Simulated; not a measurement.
# NaF/CaO: short-period superlattices, part 3 of 5

Aim: gap, minibands and decay constants of NaF/CaO superlattices of several periods. The crystals are NaF rock salt(001) and CaO rock salt(001), on a common net of side 3.323 Å (+0.0 % and -2.7 % against typed lattice constants near PBE's). Layer spacings come from each crystal relaxed along the normal on that net, and the joins take the mean spacing. The stacks are then relaxed. The first steps treat the bulk crystals alone.

PBE DFT, plane waves, PAW files (the session's first sound run).

So far, gap on path (eV): step 3 (band edges, strain -0.0001, crystal NaF rock salt(001)) 6.09; step 5 (band edges, strain -0.027, crystal CaO rock salt(001)) 3.58; step 7 (band edges of the superlattice, atomic layers of each crystal 2×1, k-mesh 8×8×4) 3.24.

## Step 8: Minibands and complex bands along the stacking, atomic layers of each crystal 2×1, k-mesh 8×8×4

This step: PBE DFT, plane waves, PAW files; complex bands by layer matching along the plane's normal.

The whole cell is now the period, so open channels are minibands and Im kz is the decay through the stack.

Input file input.yaml:

```yaml
crystal:
  lattice:
    - [3.323, 0.0, 0.0]
    - [0.0, 3.323, 0.0]
    - [1.6615, 1.6615, 7.1562994378]
  atoms:
    - { symbol: F, position: [-0.0009001638, -0.0009001638, 0.0018006508] }
    - { symbol: Na, position: [0.5005790138, 0.5005790138, -0.0011577217] }
    - { symbol: F, position: [0.3366952604, 0.3366952604, 0.326609156] }
    - { symbol: Na, position: [-0.1647839172, -0.1647839172, 0.3295675286] }
    - { symbol: O, position: [-0.3321024517, -0.3321024517, 0.6642049034] }
    - { symbol: Ca, position: [0.1678975483, 0.1678975483, 0.6642049034] }
kpoints:
  mp_grid: { grid: [8, 8, 4] }
scf:
  occupations: { method: fixed }
  max_iter: 120
hamiltonian:
  xc: pbe
output:
  eigenvalues: true
  transmission:
    leads: [[0, 0]]
    kpoints: [[0.0, 0.0], [0.5, 0.0]]
    e_range: [-1.5, 4.74]
    de: 0.09
```

Launch:

```console
$ dft run input.yaml --threads 4 --pin off --max-ram 10240MiB --backend cpu --events-out ev --progress --plain --runs-dir out
```

Numbers of over 12 decimals in the logs are rounded to 6 here.

Log:

```text
[...]
Crystal: 6 atoms, lattice volume = 79.022 Å³
Basis set: ecut = 420 eV, 1555 PW (Γ)
Bands: 30, of which v1, the nominal top of the filled ones, is band 24 counted from 1 (23 counted from 0)
Symmetry: 4 space group operations
k-points: 78 of 256
[...]
SCF iter   1: F=—  HF=-6982.371545 eV  |F-HF|=—  |Δ(HF+E_count)|=         —  Δρ=1.38e-3  dr2=5.74e-3  ethr=1.77e-3  ⟨swp⟩=4.9  Hψ=9811  notcnv=0  defer=250
[...]
SCF iter   7: F=-6982.369692 eV  HF=-6982.369692 eV  |F-HF|=1.03e-8  |Δ(HF+E_count)|=   2.96e-7  Δρ=9.00e-6  dr2=6.37e-8  ethr=2.08e-10  ⟨swp⟩=7.9  Hψ=10761  notcnv=0
SCF 1 converged in 7 iterations: F = -6982.369692 eV  dr2 = 6.37e-8
[...]
transmission: 11 of 22 steps passed
transmission: 22 of 22 steps passed
SCF converged after 7 iterations
Free energy (F): -6982.369692 eV
[...]
Internal energy: -6982.369692 eV  (E = F + TS)
E sigma→0 (E₀):  -6982.369692 eV
Fermi energy:    5.385233 eV
[...]
--- Band table (eV; the first three rows and the last of 78) ---
  k-point 0: bands = [... 20 lower, 1.8510, 4.4015, 5.3852, 5.3852, 8.6232, 9.9239, 12.5674, 12.5787, ... 2 higher]
  k-point 1: bands = [... 20 lower, 1.8418, 4.3246, 5.3847, 5.3848, 9.0135, 9.9197, 11.3279, 12.8994, ... 2 higher]
  k-point 2: bands = [... 20 lower, 1.8316, 4.2543, 5.3840, 5.3840, 9.7583, 9.9155, 10.3157, 12.9077, ... 2 higher]
  k-point 77: bands = [... 20 lower, 1.5463, 4.6956, 4.7044, 4.8128, 10.6656, 10.7105, 13.6493, 13.8178, ... 2 higher]
--- Transmission ---
  basis      : 97 plane waves across, 11 finite elements along
  points     : 2, as listed
  energies   : 70 from -1.500000 to 4.710000 eV about the Fermi level, 0.090000 eV apart; the leads are filled to 1.618972 eV, and channels, transmission and decay are at 1.650000 eV
  crystal 0  : O1Ca1Na2F2, at the sites [0, 0], period 7.1563 Å: whole cells are its period
    offset         : up to 0.0000 Å between an atom of the period and one for which it stands
    channels       : 0.000000e0 a spin
    conductance    : none, the energies end too early or step too widely for 300 K: set another output.transmission.e_range or a lower de, or, where they end at an eighth of basis.ecutwfc, a higher one
    slowest decay  : 0.3642 /Å at (0.0000, 0.0000)
```

It took 5.9 s on 4 threads of Arm Neoverse V2, shared host; peak memory 0.43 GiB.

Numbers from this step:

- decay constant at the filling level, zone centre: 0.3642 Å⁻¹
- decay constant at the filling level, slowest listed point: 0.3642 Å⁻¹

Lower lead, k parallel (0, 0); values up to 1.5 1/Å, a degenerate pair printed once or twice; energies at which all values exceed this have no row. Im kz of the slowest decaying states against energy, zero at the highest filled level on the SCF mesh:

```
energy (eV)  decay 1 (Å⁻¹)  decay 2 (Å⁻¹)  decay 3 (Å⁻¹)  decay 4 (Å⁻¹)
     -1.500          0.392          0.729           1.14           1.14
     -0.960          0.105          0.789           1.36           1.36
     -0.510          0.335          0.818           1.25           1.25
      0.030          0.390          0.655          0.655          0.841
      0.480          0.403          0.854          0.975           1.39
      1.020          0.396          0.863           1.03           1.33
      1.470          0.376          0.868           1.04           1.28
      2.010          0.333          0.869           1.05           1.21
      2.460          0.278          0.867           1.04           1.14
      3.000          0.162          0.861           1.03           1.06
      3.540          0.853          0.951           1.02           1.41
      3.990          0.827          0.843           1.00           1.38
      4.530         0.0456         0.0477          0.828          0.974
```

Lower lead, k parallel (0.5, 0); values up to 1.5 1/Å, a degenerate pair printed once or twice; energies at which all values exceed this have no row. Table of Im kz of the slowest decaying states by energy, zero at the highest filled level on the SCF mesh:

```
energy (eV)  decay 1 (Å⁻¹)  decay 2 (Å⁻¹)  decay 3 (Å⁻¹)  decay 4 (Å⁻¹)
      -1.50          0.817           1.02           1.28              -
      -1.23          0.795           1.00           1.22              -
      -0.96          0.876          0.876           1.21              -
      -0.78          0.871          0.966          0.966           1.28
      -0.51          0.858           1.03           1.03           1.33
      -0.24          0.861           1.05           1.36              -
       0.03          0.867           1.06           1.38              -
       0.21          0.871           1.07           1.40              -
       0.48          0.877          0.877           1.07           1.41
       0.75          0.883           1.06           1.42              -
       1.02          0.888          0.888           1.05           1.43
       1.20          0.891          0.891           1.05           1.44
       1.47          0.895          0.895           1.03           1.45
       1.74          0.900           1.02           1.46              -
       2.01          0.906          0.906          0.998           1.47
       2.19          0.912          0.912          0.982           1.47
       2.46          0.938           1.48              -              -
       2.73          0.929           1.48              -              -
       3.00          0.918           1.49              -              -
       3.18          0.910           1.50              -              -
       3.45          0.898          0.898              -              -
       3.72          0.884          0.884              -              -
       3.99          0.869          0.869              -              -
       4.17          0.858          0.858              -              -
       4.44          0.840          0.840              -              -
       4.71          0.821          0.821              -              -
```

At the listed wavevectors the last open channel is at -1.05 eV and the next at +3.27 eV on the grid, wider than the gap, since narrow bands can fall between grid energies. At +1.65 eV, the grid energy nearest the filling level (the middle of the gap on the SCF mesh), the slowest state at the listed wavevectors decays with κ = 0.364 Å⁻¹, its amplitude falling by e over 2.7 Å.

## Step 9: Relaxing the interfaces, stack NaF 1 / CaO 3, atomic layers of each crystal 1×3

This step: PBE DFT, plane waves, PAW files.

System of this step: NaF (1) / CaO (3). The cell holds 8 atoms: 1 F, 1 Na, 3 O and 3 Ca. Cell: a = 3.323 Å, b = 3.323 Å, c = 9.718 Å, α = 90.0°, β = 90.0°, γ = 90.0°. Regions: 0: NaF, 2 atoms (1 F and 1 Na); 1: CaO, 6 atoms (3 O and 3 Ca). The structure's axis is c.

The stack is relaxed at a fixed cell, since the spacings at the joins were only estimated. The total length stays as laid.

Input file input.yaml:

```yaml
crystal:
  lattice:
    - [3.323, 0.0, 0.0]
    - [0.0, 3.323, 0.0]
    - [0.0, 0.0, 9.7179037319]
  atoms:
    - { symbol: F, position: [0.0, 0.0, 0.0] }
    - { symbol: Na, position: [0.5, 0.5, 0.0] }
    - { symbol: O, position: [0.5, 0.5, 0.247280723] }
    - { symbol: Ca, position: [0.0, 0.0, 0.247280723] }
    - { symbol: O, position: [0.0, 0.0, 0.5] }
    - { symbol: Ca, position: [0.5, 0.5, 0.5] }
    - { symbol: O, position: [0.5, 0.5, 0.752719277] }
    - { symbol: Ca, position: [0.0, 0.0, 0.752719277] }
kpoints:
  mp_grid: { grid: [8, 8, 4] }
scf:
  occupations: { method: fixed }
  max_iter: 120
hamiltonian:
  xc: pbe
output:
  eigenvalues: false
  forces: true
relax:
  f_tol: 0.02
  max_steps: 40
```

Log:

```text
[...]
Crystal: 8 atoms, lattice volume = 107.308 Å³
Basis set: ecut = 420 eV, 2105 PW (Γ), exchange–correlation on 48×48×144 points (8 copies of the dense FFT grid, shifted against one another)
Bands: 40, of which v1, the nominal top of the filled ones, is band 32 counted from 1 (31 counted from 0)
Symmetry: 16 space group operations
[...]
k-points: 45 of 256
[...]
SCF iter   1: F=—  HF=-9460.326393 eV  |F-HF|=—  |Δ(HF+E_count)|=         —  Δρ=1.11e-3  dr2=9.52e-4  ethr=1.77e-3  ⟨swp⟩=4.7  Hψ=7061  notcnv=0  defer=243
[...]
SCF iter   6: F=-9460.326601 eV  HF=-9460.326601 eV  |F-HF|=7.40e-8  |Δ(HF+E_count)|=   1.19e-7  Δρ=1.73e-5  dr2=2.35e-7  ethr=2.32e-9  ⟨swp⟩=1.5  Hψ=5008  notcnv=0
SCF 1 converged in 6 iterations: F = -9460.326601 eV  dr2 = 2.35e-7
[...]
relax step   1: F+E_penalty+E_count = -9460.32660114 eV  Δ(F+E_penalty+E_count) = +0.000e0 eV  max|allowed force component| = 1.525e-1 eV/Å  Δτ_max = 0.0000 Å  (6 SCF iters, dr2 threshold 1.00e-5 eV, accepted)
[...]
SCF iter   6: F=-9460.333579 eV  HF=-9460.333579 eV  |F-HF|=8.26e-8  |Δ(HF+E_count)|=   6.00e-7  Δρ=1.60e-5  dr2=1.80e-7  ethr=2.27e-9  ⟨swp⟩=4.0  Hψ=5304  notcnv=0
SCF 2 converged in 6 iterations: F = -9460.333579 eV  dr2 = 1.80e-7
relax step   2: F+E_penalty+E_count = -9460.33357906 eV  Δ(F+E_penalty+E_count) = -6.978e-3 eV  max|allowed force component| = 8.563e-2 eV/Å  Δτ_max = 0.0231 Å  (6 SCF iters, dr2 threshold 1.45e-6 eV, accepted)
SCF iter   1: F=—  HF=-9460.334815 eV  |F-HF|=—  |Δ(HF+E_count)|=         —  Δρ=1.25e-3  dr2=1.96e-3  ethr=1.33e-4  ⟨swp⟩=4.0  Hψ=3300  notcnv=0  defer=135
[...]
SCF iter   5: F=-9460.334074 eV  HF=-9460.334074 eV  |F-HF|=1.21e-7  |Δ(HF+E_count)|=   4.72e-7  Δρ=2.19e-5  dr2=3.64e-7  ethr=7.16e-10  ⟨swp⟩=2.8  Hψ=5631  notcnv=0
SCF 3 converged in 5 iterations: F = -9460.334074 eV  dr2 = 3.64e-7
relax step   3: F+E_penalty+E_count = -9460.33407405 eV  Δ(F+E_penalty+E_count) = -4.950e-4 eV  max|allowed force component| = 8.050e-2 eV/Å  Δτ_max = 0.0228 Å  (5 SCF iters, dr2 threshold 4.58e-7 eV, accepted)
[...]
relax step   4: F+E_penalty+E_count = -9460.33479389 eV  Δ(F+E_penalty+E_count) = -7.198e-4 eV  max|allowed force component| = 2.139e-3 eV/Å  Δτ_max = 0.0082 Å  (4 SCF iters, dr2 threshold 2.04e-6 eV, accepted)
[...]
SCF iter   3: F=-9460.334794 eV  HF=-9460.334794 eV  |F-HF|=3.41e-8  |Δ(HF+E_count)|=   3.30e-8  Δρ=6.12e-6  dr2=7.51e-8  ethr=1.56e-10  ⟨swp⟩=4.0  Hψ=5148  notcnv=0
SCF 5 converged in 3 iterations: F = -9460.334794 eV  dr2 = 7.51e-8
relax step   5: F+E_penalty+E_count = -9460.33479438 eV  Δ(F+E_penalty+E_count) = -4.901e-7 eV  max|allowed force component| = 2.159e-3 eV/Å  Δτ_max = 0.0000 Å  (3 SCF iters, accepted)
SCF converged after 3 iterations
Free energy (F): -9460.334794 eV
[...]
Internal energy: -9460.334794 eV  (E = F + TS)
E sigma→0 (E₀):  -9460.334794 eV
Fermi energy:    7.021092 eV
[...]
--- Forces (eV/Å), atoms counted from 1 ---
  atom   1  F     -0.00000000    -0.00000000     0.00000000
  atom   2  Na     0.00000000     0.00000000     0.00000000
  atom   3  O      0.00000000     0.00000000     0.00087888
  atom   4  Ca     0.00000000     0.00000000    -0.00215856
  atom   5  O     -0.00000000     0.00000000     0.00000000
  atom   6  Ca     0.00000000     0.00000000     0.00000000
  atom   7  O      0.00000000     0.00000000    -0.00087888
  atom   8  Ca     0.00000000     0.00000000     0.00215856
  max |Σ_I F_I| component: 2.38e-28 eV/Å
--- Relaxed structure (5 steps of the walk, 5 accepted, 0 SCFs on fresh bases) ---
  F+E_penalty+E_count = -9460.33479438 eV   max|allowed force component| = 2.159e-3 eV/Å
  atoms:
    - { symbol: F, position: [0, 0, 0] }
    - { symbol: Na, position: [0.500000, 0.500000, 0] }
    - { symbol: O, position: [0.500000, 0.500000, 0.250690] }
    - { symbol: Ca, position: [0, 0, 0.250417] }
    - { symbol: O, position: [0, 0, 0.500000] }
    - { symbol: Ca, position: [0.500000, 0.500000, 0.500000] }
    - { symbol: O, position: [0.500000, 0.500000, 0.749310] }
    - { symbol: Ca, position: [0, 0, 0.749583] }
[...]
```

Wall time 6.4 s (4 threads); peak memory 0.49 GiB; 24 s of CPU time.

The steps of the relaxation:

```
step  energy less that of the first step (eV)  largest force component (eV/Å)
   1                                   0.0000                          0.1525
   2                                  -0.0070                          0.0856
   3                                  -0.0075                          0.0805
   4                                  -0.0082                          0.0021
   5                                  -0.0082                          0.0022
```

Forces are held to the 16 operations that the run works with; a distortion that breaks them can't arise in this run.

The atoms that moved most (Å):

```
atom     dx     dy      dz  length
  O7  0.000  0.000  -0.033   0.033
  O3  0.000  0.000   0.033   0.033
 Ca8  0.000  0.000  -0.030   0.030
 Ca4  0.000  0.000   0.030   0.030
```

Numbers from this step:

| Property | Result |
| --- | --- |
| free energy | -9460.3348 eV |
| Fermi energy | 7.021 eV |

The largest force component on a free atom ends at 0.0022 eV/Å.

## Step 10: Band edges of the superlattice, atomic layers of each crystal 1×3, k-mesh 8×8×4

Another period, with its own band edges.

Input file input.yaml:

```yaml
crystal:
  lattice:
    - [3.323, 0.0, 0.0]
    - [0.0, 3.323, 0.0]
    - [0.0, 0.0, 9.7179037319]
  atoms:
    - { symbol: F, position: [0.0, 0.0, 0.0] }
    - { symbol: Na, position: [0.5, 0.5, 0.0] }
    - { symbol: O, position: [0.5, 0.5, 0.2506895013] }
    - { symbol: Ca, position: [0.0, 0.0, 0.2504173844] }
    - { symbol: O, position: [0.0, 0.0, 0.5] }
    - { symbol: Ca, position: [0.5, 0.5, 0.5] }
    - { symbol: O, position: [0.5, 0.5, 0.7493104987] }
    - { symbol: Ca, position: [0.0, 0.0, 0.7495826156] }
kpoints:
  mp_grid: { grid: [8, 8, 4] }
  band_path: { path: [VBM, CBM], npoints: 24 }
scf:
  occupations: { method: fixed }
  max_iter: 120
hamiltonian:
  xc: pbe
output:
  eigenvalues: true
  write_potential: true
  write_density: true
  volumetric_format: npy
```

Log:

```text
[...]
Crystal: 8 atoms, lattice volume = 107.308 Å³
Basis set: ecut = 420 eV, 2105 PW (Γ)
Bands: 40, of which v1, the nominal top of the filled ones, is band 32 counted from 1 (31 counted from 0)
Symmetry: 16 space group operations
[...]
k-points: 45 of 256
[...]
SCF iter   1: F=—  HF=-9460.334692 eV  |F-HF|=—  |Δ(HF+E_count)|=         —  Δρ=1.07e-3  dr2=9.06e-4  ethr=1.77e-3  ⟨swp⟩=4.8  Hψ=7061  notcnv=0  defer=243
[...]
SCF iter   7: F=-9460.335122 eV  HF=-9460.335122 eV  |F-HF|=6.20e-9  |Δ(HF+E_count)|=   3.24e-8  Δρ=3.04e-6  dr2=9.55e-9  ethr=1.56e-10  ⟨swp⟩=12.0  Hψ=8454  notcnv=0
SCF 1 converged in 7 iterations: F = -9460.335122 eV  dr2 = 9.55e-9
[...]
SCF converged after 7 iterations
Free energy (F): -9460.335122 eV
[...]
Internal energy: -9460.335122 eV  (E = F + TS)
E sigma→0 (E₀):  -9460.335122 eV
Fermi energy:    7.021184 eV
[...]
--- Band table (eV; the first three rows and the last of 45) ---
  k-point 0: bands = [... 28 lower, 6.8996, 6.8996, 7.0212, 7.0212, 10.9335, 11.0202, 11.6868, 12.6123, ... 4 higher]
  k-point 1: bands = [... 28 lower, 6.9037, 6.9037, 7.0167, 7.0167, 10.9448, 11.2683, 11.6542, 12.6402, ... 4 higher]
  k-point 2: bands = [... 28 lower, 6.9082, 6.9082, 7.0119, 7.0119, 10.9567, 11.6222, 11.6241, 12.5783, ... 4 higher]
  k-point 44: bands = [... 28 lower, 6.1930, 6.4758, 6.4927, 6.4927, 11.2816, 11.2816, 12.6397, 12.6397, ... 4 higher]
```

Run time: 5.9 s. Hardware: 4 threads; peak memory 0.46 GiB; 22 s of CPU time.

Numbers from this step:

* free energy: -9460.3351 eV
* gap on the k-mesh: 3.912 eV
* gap on path: 3.912 eV, by band count; negative where bands overlap

Levels at VBM (eV): -4.40, -3.73, -3.73, -1.57, -1.51, -0.46, -0.31, -0.31, -0.12, -0.12, 0.00, 0.00, 3.91, 4.00, 4.67, 5.59, 6.66, 6.74, 6.74, 6.81.

The searched edges give 3.91 eV, as on the mesh.

Between step 7 and this run (8 atoms and atomic layers of each crystal 1×3) the value for the gap on path moves from 3.24 eV to 3.91 eV.

(Continued in part 4 of 5.)

[Logs are printed without paths, hosts, clocks, repeated set-up lines and the standing remarks that a program may print on its own settings, such as how far it seeks lower states.]

[Hosts, paths, dates, database ids (printed as entryN), source tags and the programs' standing remarks are cut or masked in the printed files.]
